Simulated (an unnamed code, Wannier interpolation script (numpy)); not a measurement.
# honeycomb InBi sheet capped with H on both sides: intrinsic spin Hall effect, part 2 of 2

Wanted: a Wannier model of honeycomb InBi sheet capped with H on both sides with spin–orbit coupling and its spin Hall conductivity.

unnamed code; PBE, plane waves, spinors with spin–orbit coupling; Wannier interpolation.

So far. Step 4 (The state with spin–orbit coupling): The run, held to time reversal, converged; its Fermi energy lies at -2.11 eV on this program's zero. Step 5 (Topological invariants): The Z₂ index is 1: the filled bands are those of a quantum spin Hall system, with protected edge states across the direct gap.

## Step 6: Overlaps and projections

Level of this step: PBE plane-wave DFT on spinors with spin-orbit coupling, norm-conserving fully relativistic potentials; Wannier functions (unnamed code).

Hall sums need up to millions of k-points, far too many to solve directly. Wannier functions carry the Hamiltonian from a coarse mesh to any point. States in the frozen window are kept exactly on the mesh, and the wide outer window gives the s and p orbitals states to project on.

Trial orbitals: In 5s, In 5p, Bi 6s, Bi 6p and H 1s (20 spinor functions). The windows are counted from the Fermi energy of the run before: outer to 10.9 eV above it, frozen to 3.1 eV.

Input file input.yaml:

```yaml
crystal:
  lattice:
    - [4.9022358092, 0.0, 0.0]
    - [-2.4511179046, 4.2454607461, 0.0]
    - [0.0, 0.0, 17.12]
  atoms:
    - { symbol: In, position: [0.3333333333, 0.6666666667, 0.5254794353] }
    - { symbol: Bi, position: [0.6666666667, 0.3333333333, 0.4757383111] }
    - { symbol: H, position: [0.3333333333, 0.6666666667, 0.6277916639] }
    - { symbol: H, position: [0.6666666667, 0.3333333333, 0.3709905797] }
kpoints:
  mp_grid: { grid: [5, 5, 1] }
scf:
  occupations: { method: fermi_dirac, width: 0.05 }
  n_extra_bands: 12
  max_iter: 120
  lower_state_search: "off"
hamiltonian:
  xc: pbe
  pseudopotentials: { kind: nc_fr }
magnetization:
  noncollinear: true
  spin_orbit: true
basis:
  ecutwfc: 780.0
checkpoint:
  read: ck
  post_process_only: true
output:
  wannier:
    kmesh: [3, 3, 1]
    projections:
      - { species: In, l: s, shell: 5 }
      - { species: In, l: p, shell: 5 }
      - { species: Bi, l: s, shell: 6 }
      - { species: Bi, l: p, shell: 6 }
      - { species: H, l: s, shell: 1 }
    seedname: w
    disentanglement: { window: [-13.29, 8.76], frozen_window: [-13.29, 1.03] }
```

Launch:

```console
> dft run input.yaml --threads 4 --pin off --max-ram 10240MiB --backend cpu --events-out ev --progress --plain --runs-dir out
```

Numbers of over 12 decimals in the logs are rounded to 6 here.

What it wrote:

```text
[...]
Crystal: 4 atoms, lattice volume = 356.306 Å³
Basis set: ecut = 780 eV, 17609 PW (Γ)
Bands: 42, of which v1, the nominal top of the filled ones, is band 30 counted from 1 (29 counted from 0)
Symmetry: 6 space group operations + 6 with time reversal
[...]
k-points: 5 of 25 (time reversal used)
Projection manifold: j_resolved (fully-relativistic pseudo-atomic orbitals)
[...]
SCF 1: post-processed at a frozen density
[...]
the Wannier pass solved 5 of the 9 points of its mesh, and has the states at the others by symmetry: states obtained by the crystal's operations at points that were solved too leave a residual of 6.88e-14 eV (read by the count's bands and the next), within 6.67e-6 eV
[...]
post-processed at a frozen density (a non-self-consistent diagonalisation pass)
Frozen density: held to its close (this run's Kohn–Sham map moves it by 0.993 times the closing residual that it is held to, a close tighter than 2.5e-8 e/Å³ being held as that figure; up to 4 times is held)
Magnetization: |M| = 0.0000 μB,  M = (+0.0000, +0.0000, +0.0000) μB
Absolute magnetization: 0.0000 μB (∫|m|)
  site 0: m = (+0.0000, +0.0000, +0.0000) μB, |m| = 0.0000 μB  (R = 0.72 Å)
  site 1: m = (+0.0000, +0.0000, +0.0000) μB, |m| = 0.0000 μB  (R = 0.74 Å)
  site 2: m = (+0.0000, +0.0000, +0.0000) μB, |m| = 0.0000 μB  (R = 0.72 Å)
  site 3: m = (+0.0000, +0.0000, +0.0000) μB, |m| = 0.0000 μB  (R = 0.74 Å)
Free energy (F): -4059.572354 eV
[...]
Internal energy: -4059.570643 eV  (E = F + TS)
E sigma→0 (E₀):  -4059.571499 eV
Entropy (-TS):   -0.001711 eV (-0.428 meV/atom)
Fermi energy:    -2.108453 eV
[...]
--- Band table (eV; the first three rows and the last of 5) ---
  k-point 0: bands = [... 26 lower, -3.1479, -3.1479, -2.2504, -2.2504, -1.9666, -1.9666, 0.9029, 0.9029, ... 8 higher]
  k-point 1: bands = [... 26 lower, -4.0274, -3.8436, -2.9309, -2.8960, -0.8357, -0.7686, 0.7854, 0.8739, ... 8 higher]
  k-point 2: bands = [... 26 lower, -4.3675, -4.2253, -3.3974, -3.3921, -0.8097, -0.7876, 0.9404, 0.9836, ... 8 higher]
  k-point 4: bands = [... 26 lower, -4.5499, -4.2884, -4.0369, -3.8917, 0.1518, 0.4604, 0.9279, 1.4015, ... 8 higher]
```

It took 73 s on 4 threads of Arm Neoverse V2, shared host; peak memory 2.7 GiB.

The run wrote the overlaps, projections and energies for the next step.

## Step 7: Interpolation on dense meshes

Now the model is summed over the zone. Several meshes show the convergence; the finer ones use the symmetry of the state to skip equivalent points.

A script picks the subspace from the projections, lowers the spread by a short descent, and takes spin and orbital operators from the orthonormalised projections. Pairs of states closer than 0.02 eV are damped in the spin and orbital sums (the key broadening serves the optics alone). Meshes are rounded to multiples of the Wannier mesh, and the results are averaged over the point group, which imposes its zeros and equalities. The tops of the windows are set anew from the energies on the Wannier mesh. The cell holds 17.1 Å along the normal, vacuum included. Logs give S/cm of that cell; tables and results give the sheet's conductance, and components with a current or field along the normal have no meaning.

Input file berry.in:

```
seed = w
model = projections
fermi_energy = -2.10845
temperature = 100
threads = 4
meshes = 39 39 1  81 81 1  123 123 1
reduce_mesh = true
outer_window = -13.29 8.58
frozen_window = -13.29 1.03
subspace_iterations = 15
spread_steps = 150
start = atomic
broadening = 0.1
plane = -0.5 -0.5 -0.0  1 0 0  0 1 0
plane_points = 61
bands_file = bands.tsv
path = 0 0 0  0.5 -0 -0  0.33333333 0.33333333 0  0 0 0
check_window = 1.64
```

Launch:

```console
> python berry.py berry.in
```

What it wrote:

```text
Wannier interpolation of Berry-phase quantities

 bands 74, functions 20, k-points 9 (3 3 1), neighbours 8
 states in the outer window: 48 to 53; frozen: 12 to 14
 subspace: Omega_I = 37.5530 A^2 after 15 iterations; least singular value of the projections 3.66e-01; spread descent 40 steps; share on the trial orbitals 0.9712
 total spread 45.2158 A^2
   n      centre (A)                     spread (A^2)
   1    0.0000    3.5143    9.3224     2.4950
   2    0.0000    3.5143    9.3224     2.4950
   3    0.0000    2.8465    7.9970     2.4778
   4    0.0000    2.8465    7.9970     2.4778
   5    0.0000    3.0724    9.1146     3.2837
   6    0.0000    3.0724    9.1146     3.2837
[...]
sums are averaged over 12 operations of the point group (6 with time reversal)

 bands on the path within 1.64 eV of the Fermi level: miss against the run's own, r.m.s. 52.2 meV, largest 205 meV (264 levels)
 model ready after 0 s

 anomalous Hall conductivity at the Fermi level (S/cm)
   mesh            T = 0: yz          zx          xy    |  T: yz          zx          xy       seconds   points summed
   39   39    1          0.0         0.0         0.0  |         0.0         0.0         0.0       0.3      1521
   81   81    1          0.0         0.0         0.0  |         0.0         0.0         0.0       0.2       675
  123  123    1          0.0         0.0         0.0  |         0.0         0.0         0.0       0.3      1449
 mesh 39 39 1: spin Hall z:xy x:yz y:zx     225.2      -1.5       2.6; orbital     -66.4     -11.1    -148.2; Nernst   0.000   0.000   0.000
 mesh 81 81 1: spin Hall z:xy x:yz y:zx     230.9      -1.3       2.9; orbital     -52.6     -11.1    -144.2; Nernst   0.000   0.000   0.000
 mesh 123 123 1: spin Hall z:xy x:yz y:zx     231.2      -1.3       2.9; orbital     -52.3     -11.1    -144.1; Nernst   0.000   0.000   0.000
 largest part removed by the averaging on the shifted mesh 39 39 1 (noise of model and mesh): ahc 0, shc 1, ohc 23

 at the Fermi level, T = 100 K: states below 10.000, density of states 0.000 /eV a cell
[...]
plasma energies xx yy zz (eV):    0.000    0.000    0.000
[...]
spin Hall conductivity ((hbar/e) S/cm); rows current, columns field
   x       -12.9        0.0        0.0
             0.0       12.9       -1.3
             0.0       -2.9        0.0
   y         0.0       12.9        1.3
            12.9        0.0        0.0
             2.9        0.0        0.0
   z         0.0      231.2        0.0
          -231.2        0.0        0.0
             0.0        0.0        0.0
 orbital (atom-centred) Hall conductivity ((hbar/e) S/cm); rows current, columns field
   x       -74.6        0.0        0.0
             0.0       74.6      -11.1
             0.0      144.1        0.0
   y         0.0       74.6       11.1
            74.6        0.0        0.0
          -144.1        0.0        0.0
   z         0.0      -52.3        0.0
            52.3        0.0        0.0
             0.0        0.0        0.0
[...]
curvature map on 61 x 61 points: largest |Omega| x y z (A^2)        3.3        3.0       34.2

 done after 2 s
```

The job ended after 2.2 s (4 threads; peak memory 0.09 GiB).

The model misses the run's bands near the Fermi energy by more than 50 meV r.m.s. or 400 meV, so its sums are not taken as properties.

Numbers from this step:

```yaml
least_singular_value_of_the_projections: 0.3659
miss_along_the_path_near_the_fermi_energy_r_m_s: 0.05217 eV
miss_along_the_path_near_the_fermi_energy_largest: 0.2049 eV
```

## Step 8: Summary of results

```
Hall conductivities : none obtained
```

What this shows: No Hall value is taken from this chain: the model missed its limits, as told above.

[Logs and program files are shortened in this print: banners, set-up blocks, solver, clock and traceback lines can be left out without a mark of their own.]

[Logs are printed without paths, hosts, clocks, repeated set-up lines and the standing remarks that a program may print on its own settings, such as how far it seeks lower states.]

[Hosts, paths, dates, database ids (printed as entryN), source tags and the programs' standing remarks are cut or masked in the printed files.]

[Where a cell is said to come from a database of computed structures, the database is the Materials Project.]

[Lattice constants of own cells that a recipe calls measured were typed without a cited source.]
